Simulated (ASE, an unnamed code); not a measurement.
## Σ7 (111) twist boundary in ZrO2 (126 atoms): a reference run and its variants

The cell holds 126 atoms: 42 Zr and 84 O. Cell: a = 9.485 Å, b = 9.485 Å, c = 20.503 Å, α = 90.0°, β = 90.0°, γ = 120.0°. It derives from ZrO2 (fluorite-type). Fluorite-type ZrO2 (a = 5.07 Å); two grains turned against each other by 38.21 deg about [111]; 1 x 1 coincidence cells, 1 lattice periods a grain, two boundaries a cell, upper grain shifted by [0, 0.233] of the boundary cell and opened by 1.47 Å, no atom removed; not relaxed, displaced by a Gaussian of 0.02 Å. Regions: lower grain, 63 atoms (21 Zr and 42 O); upper grain, 63 atoms (21 Zr and 42 O).

Geometry: as built.

Reference run: Kohn-Sham DFT, PBE, PAW (set soft_2), plane waves (unnamed code), cutoff 420 eV, k-mesh 2×2×1, fermi-dirac smearing of 0.05 eV.

* r.m.s. force component: 1.606 eV/Å
* pressure: -2.999 GPa
* spacing of highest filled and lowest empty level: 0.0404 eV
* SCF cycles: 16
* time: 4.8 min on 4 threads of Arm Neoverse V2, shared host

**Question.** The same geometry is run again with each of these changes. How far do the results move, and how long does each run take?
- k-mesh 3×3×2
- cutoff 350 eV
- dispersion D4
- support functions low

Each row is set against the plane-wave reference (Kohn-Sham DFT, PBE, PAW (set soft_2), plane waves; r.m.s. force component 1.61 eV/Å). Energies are set beside the reference only for runs with its functional, potentials and electron count. The program adds a Pulay correction for the finite basis to its stress, so pressure follows the cutoff otherwise than in a code without one. Times are for 4 threads of Arm Neoverse V2, shared host. The reference's time includes the DOS and grids, which some other runs skip.

```
                  run  Δ force, r.m.s. (meV/Å)  share of r.m.s. force (%)  Δ energy (meV/atom)  Δ pressure (GPa)  cycles     time  host memory (GiB)
            reference                        -                          -                    -                 -      16  4.8 min                9.6
         k-mesh 3×3×2                     8.25                      0.514                0.234            0.0012      16   22 min                9.8
        cutoff 350 eV                     8.44                      0.525                 59.9             0.138      16  3.7 min               10.0
        dispersion D4                     18.8                       1.17                    -             -2.79      16  4.6 min                9.7
support functions low                     1.27                     0.0794                -4.76           -0.0086      24  6.7 min                4.6
```

The change to dispersion D4 moves the forces by 19 meV/Å r.m.s. (1.2 %). Among numerical settings the force difference runs from 1.3 meV/Å (support functions low) to 8.4 meV/Å (cutoff 350 eV). At 126 atoms the run with support functions low takes roughly 1.4 times the time of plane waves (whose run also made extra analyses, so the like-for-like ratio is larger), in 24 SCF cycles against 16. Differences between support functions and plane waves include what basis error the plane-wave run still has. 

[Logs are printed without paths, hosts, clocks, repeated set-up lines and the standing remarks that a program may print on its own settings, such as how far it seeks lower states.]

[Hosts, paths, dates, database ids (printed as entryN), source tags and the programs' standing remarks are cut or masked in the printed files.]
